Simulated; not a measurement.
## CaF2/CeO2: short-period superlattices

Aim: gap, minibands and decay constants of CaF2/CeO2 superlattices of several periods. The crystals are CaF2 fluorite(111) and CeO2 fluorite(111), on a common net of side 3.896 Å (+0.0 % and +0.9 % against typed lattice constants near PBE's). Layer spacings come from each crystal relaxed along the normal on that net, and the joins take bond lengths estimated from both crystals. The stacks are then relaxed. The first steps treat the bulk crystals alone.

Program: an electronic-structure code. Level of theory: PBE DFT, plane waves, PAW files, in the first sound run; inputs show where later runs differ. Results are calculated unless marked as measured.

## Step 1: Set-up

Symmetry: Fm-3m, No. 225, cubic system. Conventional cell: a = 5.510 Å, b = 5.510 Å, c = 5.510 Å, α = 90.00°, β = 90.00°, γ = 90.00°. Nearest to F lie 4 Ca at 2.39 Å. Nearest to Ca lie 8 F at 2.39 Å. Farther neighbours and most contacts between anions are not listed.

## Step 2: Relaxing along the normal, strain 0, crystal CaF2 fluorite(111)

The crystal is held to the common net and relaxed along the normal.

The input, input.yaml:

```yaml
crystal:
  lattice:
    - [3.896, 0.0, 0.0]
    - [-1.948, 3.3740349731, 0.0]
    - [0.0, 0.0, 9.543871488]
  atoms:
    - { symbol: F, position: [0.0, 0.0, 0.0] }
    - { symbol: Ca, position: [0.3333333333, 0.6666666667, 0.0833333333] }
    - { symbol: F, position: [0.6666666667, 0.3333333333, 0.1666666667] }
    - { symbol: F, position: [0.3333333333, 0.6666666667, 0.3333333333] }
    - { symbol: Ca, position: [0.6666666667, 0.3333333333, 0.4166666667] }
    - { symbol: F, position: [0.0, 0.0, 0.5] }
    - { symbol: F, position: [0.6666666667, 0.3333333333, 0.6666666667] }
    - { symbol: Ca, position: [0.0, 0.0, 0.75] }
    - { symbol: F, position: [0.3333333333, 0.6666666667, 0.8333333333] }
kpoints:
  mp_grid: { grid: [8, 8, 4] }
scf:
  occupations: { method: fixed }
  max_iter: 120
hamiltonian:
  xc: pbe
output: {}
relax:
  f_tol: 0.01
  max_steps: 40
  cell: { fix: [a, b, angles] }
```

Command:

```sh
> dft run input.yaml --threads 4 --pin off --max-ram 10240MiB --backend cpu --events-out ev --progress --plain --runs-dir out
```

Numbers of over 12 decimals in the logs are rounded to 6 here.

The program printed:

```text
Engine: dft, aarch64-unknown-linux-gnu
Pseudopotentials: kind: paw
Pseudopotential: F, paw, valence charge 7, recommended cutoff 420 eV (normal), F.paw
Pseudopotential: Ca, paw, valence charge 10, recommended cutoff 420 eV (normal), Ca.paw
Functional definition: PBE
  parameter kappa = 0.804
  parameter beta = 0.066725
  exchange = pbe_x(kappa = kappa, mu = beta*pi^2/3)
  correlation = pbe_c(beta = beta)
Crystal: 9 atoms, lattice volume = 125.456 Å³
Basis set: ecut = 420 eV, 2515 PW (Γ), exchange–correlation on 54×54×128 points (8 copies of the dense FFT grid, shifted against one another)
Bands: 45, of which v1, the nominal top of the filled ones, is band 36 counted from 1 (35 counted from 0)
Symmetry: 36 space group operations
Space group: R-3m (ITA 166), of the structure as read, at distance tolerance 5.0e-5 Å
k-points: 35 of 256
Non-local potential: F, projectors of the file, l = 0: 2, l = 1: 2, l = 2: 1
Non-local potential: Ca, projectors of the file, l = 0: 3, l = 1: 2, l = 2: 2
PAW form: soft (Blöchl's): semilocal exchange-correlation on the pseudo side does not see the compensation charge
PAW one-centre angular grid: F, 110 points (default); XC on 64 Gauss nodes
PAW one-centre angular grid: Ca, 110 points (default); XC on 64 Gauss nodes
Initial density: superposition of atomic densities (neutral atoms: chi_scale 0, normalization atom), corrected by the library's trained network
Initial wavefunctions: pseudopotential atomic-orbital guess
Functional: x = pbe(κ = 0.804, μ = 0.219515), c = pbe(β = 0.066725)
SCF iter   1: F=—  HF=-10319.430117 eV  |F-HF|=—  |Δ(HF+E_count)|=         —  Δρ=4.36e-4  dr2=2.87e-5  ethr=1.77e-3  ⟨swp⟩=5.3  Hψ=5637  notcnv=0  defer=227
preconditioner: auto → Resta (q_TF=auto, 2.487 Å⁻¹)  ε∞=3.2  [insulator: Δε(μ)=7.146 eV  Ē_g=18.099 eV  n_scr=36 (ndim 8)  ℏωp=26.9 eV  f_vac=0.119  ε∞_Penn≈3.2]
SCF iter   2: F=—  HF=-10319.432076 eV  |F-HF|=—  |Δ(HF+E_count)|=   1.96e-3  Δρ=2.67e-4  dr2=3.71e-5  ethr=3.98e-8  ⟨swp⟩=3.2  Hψ=4447  notcnv=0  defer=240
SCF iter   3: F=—  HF=-10319.432241 eV  |F-HF|=—  |Δ(HF+E_count)|=   1.65e-4  Δρ=1.42e-4  dr2=4.89e-6  ethr=3.98e-8  ⟨swp⟩=2.0  Hψ=2113  notcnv=0  defer=241
SCF iter   4: F=—  HF=-10319.432342 eV  |F-HF|=—  |Δ(HF+E_count)|=   1.01e-4  Δρ=5.86e-5  dr2=2.54e-6  ethr=6.79e-9  ⟨swp⟩=2.0  Hψ=2814  notcnv=0  defer=205
automatic band count: iteration 4 solves 44 bands in place of 45: the levels show a gap, and the empty bands left out lie too high to hold charge; the band table lists the bands solved (type scf.n_extra_bands for more)
iter 5 did not close the SCF: its close was put off for the readings that it lacked (scf_convergence_deferred on its scf_iter line)
SCF iter   5: F=-10319.432342 eV  HF=-10319.432342 eV  |F-HF|=3.21e-8  |Δ(HF+E_count)|=   3.04e-7  Δρ=1.05e-5  dr2=9.46e-8  ethr=3.53e-9  ⟨swp⟩=2.0  Hψ=2105  notcnv=0  defer=205
SCF iter   6: F=-10319.432342 eV  HF=-10319.432342 eV  |F-HF|=3.26e-10  |Δ(HF+E_count)|=   2.07e-8  Δρ=9.85e-7  dr2=9.42e-10  ethr=1.31e-10  ⟨swp⟩=2.0  Hψ=4937  notcnv=0
SCF 1 converged in 6 iterations: F = -10319.432342 eV  dr2 = 9.42e-10
  greatest PAW one-centre occupation: 0.995 electrons in one spin orbital (limit 2), on the Ca atom at site 7 (counted from 0), in its partial waves of l = 0
relax step   1: F+E_penalty+E_count = -10319.43234181 eV  Δ(F+E_penalty+E_count) = +0.000e0 eV  max|allowed force component| = 1.599e-4 eV/Å  Δτ_max = 0.0000 Å  P = +0.046 GPa  Ω = 125.456 Å³  fix = [a, b, alpha, beta, gamma]  reactions: a +0.047, b +0.047 GPa  (6 SCF iters, dr2 threshold 1.00e-7 eV, accepted)
Initial density: handed on by an earlier stage of this run
Initial wavefunctions: pseudopotential atomic-orbital guess (no wavefunctions were taken with the density)
iter 1 solved again at ethr=3.30e-8 eV; its pass at ethr=3.10e-3 eV (dr2=2.38e-5 eV) is discarded
SCF iter   1: F=—  HF=-10319.432329 eV  |F-HF|=—  |Δ(HF+E_count)|=         —  Δρ=7.51e-7  dr2=5.20e-10  ethr=3.30e-8  ⟨swp⟩=3.4  Hψ=10104  notcnv=0  defer=240
eigensolver tolerance schedule: the retry pair's looser diagonalisation over-reported the residual by 45730.58 of it (diagonalisation noise at 0.95 of the residual, at the tolerance the schedule requests for it); recorded, not acted on — ethr = c·dr2/N_el stays at c = 1.0e-1
preconditioner: auto → Resta (q_TF=auto, 2.487 Å⁻¹)  ε∞=3.2  [insulator: Δε(μ)=7.146 eV  Ē_g=18.100 eV  n_scr=36 (ndim 8)  ℏωp=26.9 eV  f_vac=0.120  ε∞_Penn≈3.2]
SCF iter   2: F=—  HF=-10319.432342 eV  |F-HF|=—  |Δ(HF+E_count)|=   1.26e-5  Δρ=3.74e-7  dr2=1.97e-10  ethr=1.00e-12  ⟨swp⟩=3.0  Hψ=3395  notcnv=0  defer=227
SCF iter   3: F=—  HF=-10319.432342 eV  |F-HF|=—  |Δ(HF+E_count)|=  1.35e-10  Δρ=3.47e-7  dr2=9.63e-11  ethr=1.00e-12  ⟨swp⟩=4.1  Hψ=5223  notcnv=0
SCF iter   4: F=-10319.432342 eV  HF=-10319.432342 eV  |F-HF|=1.64e-11  |Δ(HF+E_count)|=  3.64e-12  Δρ=8.57e-8  dr2=1.24e-11  ethr=1.00e-12  ⟨swp⟩=4.0  Hψ=4739  notcnv=0
SCF 2 converged in 4 iterations: F = -10319.432342 eV  dr2 = 1.24e-11
relax step   2: F+E_penalty+E_count = -10319.43234181 eV  Δ(F+E_penalty+E_count) = -4.511e-10 eV  max|allowed force component| = 1.601e-4 eV/Å  Δτ_max = 0.0000 Å  P = +0.046 GPa  Ω = 125.456 Å³  fix = [a, b, alpha, beta, gamma]  reactions: a +0.047, b +0.047 GPa  stress off target by 4.32e-2 GPa on what of the cell is left free  SCF on the basis re-selected at this cell (its energy is not comparable with the rows above)  (4 SCF iters)
basis re-selected at this cell: Δ(F+E_penalty+E_count) = -4.511e-10 eV, ΔP = +0.000 GPa vs the last step (what re-selecting the basis moved, of the pressure what is left beyond the Pulay correction that the steps carried, after the strain that the cell walked since its last selection, with what the two solves' SCF thresholds leave and, on support functions, any second-order correction that the steps lacked; it is no  [...]
SCF converged after 4 iterations
Free energy (F): -10319.432342 eV
Harris-Foulkes:  -10319.432342 eV  (|F-HF|=1.64e-11)
Internal energy: -10319.432342 eV  (E = F + TS)
E sigma→0 (E₀):  -10319.432342 eV
Fermi energy:    3.077975 eV
--- Per-component energies (eV) ---
  E_band       = -578.515404
  E_kinetic    = 2079.262871
  E_local      = -5429.846031  (includes V_loc(G=0)·N_el)
  E_nonlocal   = 630.024757
  E_hartree    = 1933.535862
  E_xc         = -896.472896
  E_vxc        = -1134.885889  (∫ρ·V_xc dr)
  E_paw        = -3778.380032  (= ΣΔE_a)
  E_vpaw       = -590.154894  (= ΣTr[D̂ρ^β])
  E_aug_tail   = 0.012256  (compensation charges beyond the density's cutoff)
  E_ewald      = -4857.569129
  E_smearing   = -0.000000  (= −TS)
  E_closure    = 0.000000  (closes the sum)
  Σ components = -10319.432342   (vs F -10319.432342, Δ=0.00e0)
--- Forces (eV/Å), atoms counted from 1 ---
  atom   1  F     -0.00000000    -0.00000000    -0.00016013
  atom   2  Ca    -0.00000000    -0.00000000     0.00000000
  atom   3  F     -0.00000000     0.00000000     0.00016013
  atom   4  F     -0.00000000    -0.00000000    -0.00016013
  atom   5  Ca     0.00000000     0.00000000     0.00000000
  atom   6  F      0.00000000     0.00000000     0.00016013
  atom   7  F     -0.00000000    -0.00000000    -0.00016013
  atom   8  Ca     0.00000000     0.00000000     0.00000000
  atom   9  F     -0.00000000     0.00000000     0.00016013
  max |Σ_I F_I| component: 2.00e-17 eV/Å
--- Stress (GPa, compression-positive) ---
        0.047066       0.000000       0.000000
        0.000000       0.047066       0.000000
        0.000000       0.000000       0.043157
  P = ⅓ Tr σ = 0.0458 GPa (0.458 kbar)
--- Relaxed structure (1 steps of the walk, 1 accepted, 1 SCFs on fresh bases) ---
  F+E_penalty+E_count = -10319.43234181 eV   max|allowed force component| = 1.601e-4 eV/Å   (the final SCF, on the basis selected at the relaxed cell)
  cell:  # Å, volume = 125.4565 Å³
    - [3.896000, 0.0, 0.0]
    - [-1.948000, 3.374035, 0.0]
    - [0.0, 0.0, 9.543871488]
  atoms:
    - { symbol: F, position: [0.0, 0.0, 0.0] }
    - { symbol: Ca, position: [0.333333, 0.666667, 0.083333] }
    - { symbol: F, position: [0.666667, 0.333333, 0.166667] }
    - { symbol: F, position: [0.333333, 0.666667, 0.333333] }
    - { symbol: Ca, position: [0.666667, 0.333333, 0.416667] }
    - { symbol: F, position: [0.0, 0.0, 0.500000] }
    - { symbol: F, position: [0.666667, 0.333333, 0.666667] }
    - { symbol: Ca, position: [0.0, 0.0, 0.750000] }
    - { symbol: F, position: [0.333333, 0.666667, 0.833333] }
```

It took 3.6 s on 4 threads of Arm Neoverse V2, shared host; peak memory 0.5 GiB.

Little changed from the start: no atom moved by 0.005 Å and no cell edge by 0.1 %.

Numbers from this step:

```
free energy  : -10319.4323 eV
Fermi energy : 3.078 eV
pressure     : 0.04576 GPa
```

## Step 3: The bulk crystal and its band edges, strain 0, crystal CaF2 fluorite(111)

The band edges of this cell are searched, off the mesh as well.

input.yaml, as its differences from that of step 2:

```diff
@@ -17,2 +17,3 @@
   mp_grid: { grid: [8, 8, 4] }
+  band_path: { path: [VBM, CBM], npoints: 24 }
 scf:
@@ -22,6 +23,7 @@
   xc: pbe
-output: {}
-relax:
-  f_tol: 0.01
-  max_steps: 40
-  cell: { fix: [a, b, angles] }
+output:
+  eigenvalues: true
+checkpoint:
+  write: CaF2.run
+  compress: false
+  write_wavefunctions: false
```

The program printed:

```text
[...]
Crystal: 9 atoms, lattice volume = 125.456 Å³
Basis set: ecut = 420 eV, 2515 PW (Γ)
Bands: 45, of which v1, the nominal top of the filled ones, is band 36 counted from 1 (35 counted from 0)
Symmetry: 36 space group operations
[...]
k-points: 35 of 256
[...]
SCF iter   1: F=—  HF=-10319.430571 eV  |F-HF|=—  |Δ(HF+E_count)|=         —  Δρ=4.36e-4  dr2=2.88e-5  ethr=1.77e-3  ⟨swp⟩=5.3  Hψ=5637  notcnv=0  defer=227
[...]
SCF iter   6: F=-10319.432782 eV  HF=-10319.432782 eV  |F-HF|=2.98e-10  |Δ(HF+E_count)|=   1.49e-8  Δρ=9.93e-7  dr2=9.80e-10  ethr=1.32e-10  ⟨swp⟩=12.6  Hψ=8819  notcnv=0
SCF 1 converged in 6 iterations: F = -10319.432782 eV  dr2 = 9.80e-10
[...]
NSCF: frozen V_eff on 34 k-points
[...]
SCF converged after 6 iterations
Free energy (F): -10319.432782 eV
[...]
Internal energy: -10319.432782 eV  (E = F + TS)
E sigma→0 (E₀):  -10319.432782 eV
Fermi energy:    3.077977 eV
[...]
--- Band table (eV; the first three rows and the last of 35) ---
  k-point 0: bands = [... 32 lower, 2.4405, 2.8262, 2.8262, 2.8263, 10.2237, 12.0967, 12.0967, 12.1442, ... 5 higher]
  k-point 1: bands = [... 32 lower, 2.5821, 2.7451, 2.7954, 2.7954, 10.4055, 11.5164, 12.1579, 12.1579, ... 5 higher]
  k-point 2: bands = [... 32 lower, 2.7081, 2.7081, 2.7081, 2.7081, 10.8886, 10.8886, 12.1952, 12.1952, ... 5 higher]
  k-point 34: bands = [... 32 lower, 2.7774, 2.7774, 2.8692, 2.8692, 11.4850, 11.4850, 11.7126, 12.5119, ... 5 higher]
```

Wall time 7.4 s (4 threads); peak memory 0.48 GiB; 29 s of CPU time.

The column dr2 measures how far the density is from self-consistency, as an energy; F and HF (Harris–Foulkes) agree once it is small.

Numbers from this step:

| Property | Result |
| --- | --- |
| free energy | -10319.4328 eV |
| gap on the k-mesh | 7.146 eV |
| gap on path | 7.146 eV, by band count; negative where bands overlap |
| edge places on path | 0, 0.9311 1/A along the path |

Electronic bands along the path, in eV, zero at the Fermi level (highest filled level under fixed occupations); v1 is the highest filled band, c1 the lowest empty one:

```csv
point,v4,v3,v2,v1,c1
VBM,-0.55,-0.35,-0.35,0.00,8.05
halfway,-0.40,-0.38,-0.36,-0.21,8.33
CBM,-0.64,-0.25,-0.25,-0.25,7.15
```

The searched edges give 7.15 eV, as on the mesh.

## Step 4: Relaxing along the normal, strain 0.0091, crystal CeO2 fluorite(111)

System of this step: CeO2. Symmetry: R-3m, No. 166, trigonal system. The conventional cell has a = 3.896 Å, b = 3.896 Å, c = 9.397 Å, α = 90.00°, β = 90.00°, γ = 120.00°. Nearest to O lie 4 Ce at 2.35 to 2.38 Å. Ce has 8 O at 2.35 to 2.38 Å nearest. Farther neighbours and most contacts between anions are not listed.

The crystal is held to the common net and relaxed along the normal.

The input, input.yaml:

```yaml
crystal:
  lattice:
    - [3.896, 0.0, 0.0]
    - [-1.948, 3.3740349731, 0.0]
    - [0.0, 0.0, 9.3966471693]
  atoms:
    - { symbol: O, position: [0.0, 0.0, 0.0] }
    - { symbol: Ce, position: [0.3333333333, 0.6666666667, 0.0833333333] }
    - { symbol: O, position: [0.6666666667, 0.3333333333, 0.1666666667] }
    - { symbol: O, position: [0.3333333333, 0.6666666667, 0.3333333333] }
    - { symbol: Ce, position: [0.6666666667, 0.3333333333, 0.4166666667] }
    - { symbol: O, position: [0.0, 0.0, 0.5] }
    - { symbol: O, position: [0.6666666667, 0.3333333333, 0.6666666667] }
    - { symbol: Ce, position: [0.0, 0.0, 0.75] }
    - { symbol: O, position: [0.3333333333, 0.6666666667, 0.8333333333] }
kpoints:
  mp_grid: { grid: [8, 8, 4] }
scf:
  occupations: { method: fixed }
  max_iter: 120
hamiltonian:
  xc: pbe
output: {}
relax:
  f_tol: 0.01
  max_steps: 40
  cell: { fix: [a, b, angles] }
```

The program printed:

```text
[...]
Crystal: 9 atoms, lattice volume = 123.521 Å³
Basis set: ecut = 420 eV, 2455 PW (Γ), exchange–correlation on 54×54×128 points (8 copies of the dense FFT grid, shifted against one another)
Bands: 45, of which v1, the nominal top of the filled ones, is band 36 counted from 1 (35 counted from 0)
Symmetry: 36 space group operations
[...]
k-points: 35 of 256
[...]
SCF iter   1: F=—  HF=-23147.457040 eV  |F-HF|=—  |Δ(HF+E_count)|=         —  Δρ=4.54e-3  dr2=1.74e-2  ethr=1.77e-3  ⟨swp⟩=3.5  Hψ=6035  notcnv=0  defer=93
[...]
SCF iter   8: F=-23147.466858 eV  HF=-23147.466858 eV  |F-HF|=2.45e-8  |Δ(HF+E_count)|=   6.09e-7  Δρ=2.67e-6  dr2=7.52e-9  ethr=1.39e-10  ⟨swp⟩=5.6  Hψ=6500  notcnv=0
SCF 1 converged in 8 iterations: F = -23147.466858 eV  dr2 = 7.52e-9
[...]
relax step   1: F+E_penalty+E_count = -23147.46685753 eV  Δ(F+E_penalty+E_count) = +0.000e0 eV  max|allowed force component| = 1.359e-2 eV/Å  Δτ_max = 0.0000 Å  P = -1.555 GPa  Ω = 123.521 Å³  fix = [a, b, alpha, beta, gamma]  reactions: a -2.033, b -2.033 GPa  (8 SCF iters, dr2 threshold 1.00e-7 eV, accepted)
Crystal: 9 atoms, lattice volume = 122.987 Å³
[...]
SCF iter   6: F=-23147.468451 eV  HF=-23147.468451 eV  |F-HF|=1.01e-7  |Δ(HF+E_count)|=   3.47e-7  Δρ=1.14e-5  dr2=1.87e-7  ethr=1.24e-9  ⟨swp⟩=5.9  Hψ=5925  notcnv=0
SCF 2 converged in 6 iterations: F = -23147.468451 eV  dr2 = 1.87e-7
relax step   2: F+E_penalty+E_count = -23147.46845081 eV  Δ(F+E_penalty+E_count) = -1.593e-3 eV  max|allowed force component| = 4.365e-2 eV/Å  Δτ_max = 0.0065 Å  P = -0.802 GPa  Ω = 122.987 Å³  energy of the carried Pulay correction = +1.887e-3 eV  fix = [a, b, alpha, beta, gamma]  (6 SCF iters, dr2 threshold 8.92e-7 eV, rejected (line search))
Crystal: 9 atoms, lattice volume = 123.259 Å³
[...]
SCF iter   9: F=-23147.468387 eV  HF=-23147.468387 eV  |F-HF|=7.28e-12  |Δ(HF+E_count)|=  6.26e-10  Δρ=1.02e-7  dr2=1.28e-11  ethr=1.00e-12  ⟨swp⟩=6.4  Hψ=7013  notcnv=0
SCF 3 converged in 9 iterations: F = -23147.468387 eV  dr2 = 1.28e-11
relax step   3: F+E_penalty+E_count = -23147.46838660 eV  Δ(F+E_penalty+E_count) = -1.529e-3 eV  max|allowed force component| = 7.704e-3 eV/Å  Δτ_max = 0.0025 Å  P = -1.184 GPa  Ω = 123.259 Å³  energy of the carried Pulay correction = +9.251e-4 eV  fix = [a, b, alpha, beta, gamma]  reactions: a -1.732, b -1.732 GPa  (9 SCF iters, accepted)
[...]
relax step   4: F+E_penalty+E_count = -23147.46855422 eV  Δ(F+E_penalty+E_count) = -1.676e-4 eV  max|allowed force component| = 2.951e-4 eV/Å  Δτ_max = 0.0007 Å  P = -1.122 GPa  Ω = 123.219 Å³  energy of the carried Pulay correction = +1.066e-3 eV  fix = [a, b, alpha, beta, gamma]  reactions: a -1.685, b -1.685 GPa  (5 SCF iters, dr2 threshold 1.93e-8 eV, accepted)
[...]
SCF iter   7: F=-23147.467543 eV  HF=-23147.467543 eV  |F-HF|=3.64e-12  |Δ(HF+E_count)|=  2.18e-11  Δρ=1.00e-7  dr2=1.10e-11  ethr=1.00e-12  ⟨swp⟩=3.2  Hψ=6305  notcnv=0
SCF 5 converged in 7 iterations: F = -23147.467543 eV  dr2 = 1.10e-11
relax step   5: F+E_penalty+E_count = -23147.46754337 eV  Δ(F+E_penalty+E_count) = +1.011e-3 eV  max|allowed force component| = 3.639e-4 eV/Å  Δτ_max = 0.0000 Å  P = -1.137 GPa  Ω = 123.219 Å³  fix = [a, b, alpha, beta, gamma]  reactions: a -1.695, b -1.695 GPa  stress off target by 2.04e-2 GPa on what of the cell is left free  SCF on the basis re-selected at this cell (its energy is not comparable with the rows above)  (7 SCF iters)
basis re-selected at this cell: Δ(F+E_penalty+E_count) = +1.011e-3 eV, ΔP = -0.015 GPa vs the last step (what re-selecting the basis moved, of the pressure what is left beyond the Pulay correction that the steps carried, after the strain that the cell walked since its last selection, with what the two solves' SCF thresholds leave and, on support functions, any second-order correction that the steps lacked; it is no m [...]
SCF converged after 7 iterations
Free energy (F): -23147.467543 eV
[...]
Internal energy: -23147.467543 eV  (E = F + TS)
E sigma→0 (E₀):  -23147.467543 eV
Fermi energy:    10.618910 eV
[...]
--- Forces (eV/Å), atoms counted from 1 ---
  atom   1  O     -0.00000000     0.00000000     0.00036394
  atom   2  Ce     0.00000000     0.00000000     0.00000000
  atom   3  O      0.00000000    -0.00000000    -0.00036394
  atom   4  O     -0.00000000     0.00000000     0.00036394
  atom   5  Ce     0.00000000     0.00000000     0.00000000
  atom   6  O     -0.00000000    -0.00000000    -0.00036394
  atom   7  O      0.00000000     0.00000000     0.00036394
  atom   8  Ce    -0.00000000     0.00000000     0.00000000
  atom   9  O      0.00000000    -0.00000000    -0.00036394
  max |Σ_I F_I| component: 9.87e-17 eV/Å
--- Stress (GPa, compression-positive) ---
       -1.694652      -0.000000      -0.000000
       -0.000000      -1.694652      -0.000000
       -0.000000      -0.000000      -0.020420
  P = ⅓ Tr σ = -1.1366 GPa (-11.366 kbar)
--- Relaxed structure (4 steps of the walk, 3 accepted, 1 SCFs on fresh bases) ---
[...]
cell:  # Å, volume = 123.2194 Å³
    - [3.896000, 0, 0]
    - [-1.948000, 3.374035, 0]
    - [0, 0, 9.373689]
  atoms:
    - { symbol: O, position: [0, 0, 0.000185272] }
    - { symbol: Ce, position: [0.333333, 0.666667, 0.083333] }
    - { symbol: O, position: [0.666667, 0.333333, 0.166481] }
    - { symbol: O, position: [0.333333, 0.666667, 0.333519] }
    - { symbol: Ce, position: [0.666667, 0.333333, 0.416667] }
    - { symbol: O, position: [0, 0, 0.499815] }
    - { symbol: O, position: [0.666667, 0.333333, 0.666852] }
    - { symbol: Ce, position: [0, 0, 0.75] }
    - { symbol: O, position: [0.333333, 0.666667, 0.833148] }
```

It took 13 s on 4 threads; peak memory 0.57 GiB.

Step by step:

```csv
step,energy less that of the first step (eV),largest force component (eV/Å),pressure (GPa),volume (Å³)
1,0.0000,0.0136,-1.55,123.52
2,-0.0016,0.0437,-0.80,122.99
3,-0.0015,0.0077,-1.18,123.26
4,-0.0017,0.0003,-1.12,123.22
5*,-0.0007,0.0004,-1.14,123.22
```

Relaxation steps marked * repeat the geometry before them on a plane-wave basis chosen anew for their cell, so energy and pressure can jump there. Relaxation step 2 was tried and not accepted.

Forces are held to the 36 operations that the run works with; a distortion that breaks them can't arise in this run.

```csv
"conventional cell, symmetrised",before,after,change
a (Å),3.896,3.896,-0.0 %
b (Å),3.896,3.896,-0.0 %
c (Å),9.397,9.374,-0.2 %
volume (Å³/atom),13.72,13.69,-0.2 %
```

This step gave:

* free energy: -23147.4675 eV
* Fermi energy: 10.62 eV
* pressure: -1.137 GPa

(Part 1 of 4 ends here.)

[Logs are printed without paths, hosts, clocks, repeated set-up lines and the standing remarks that a program may print on its own settings, such as how far it seeks lower states.]

[Hosts, paths, dates, database ids (printed as entryN), source tags and the programs' standing remarks are cut or masked in the printed files.]
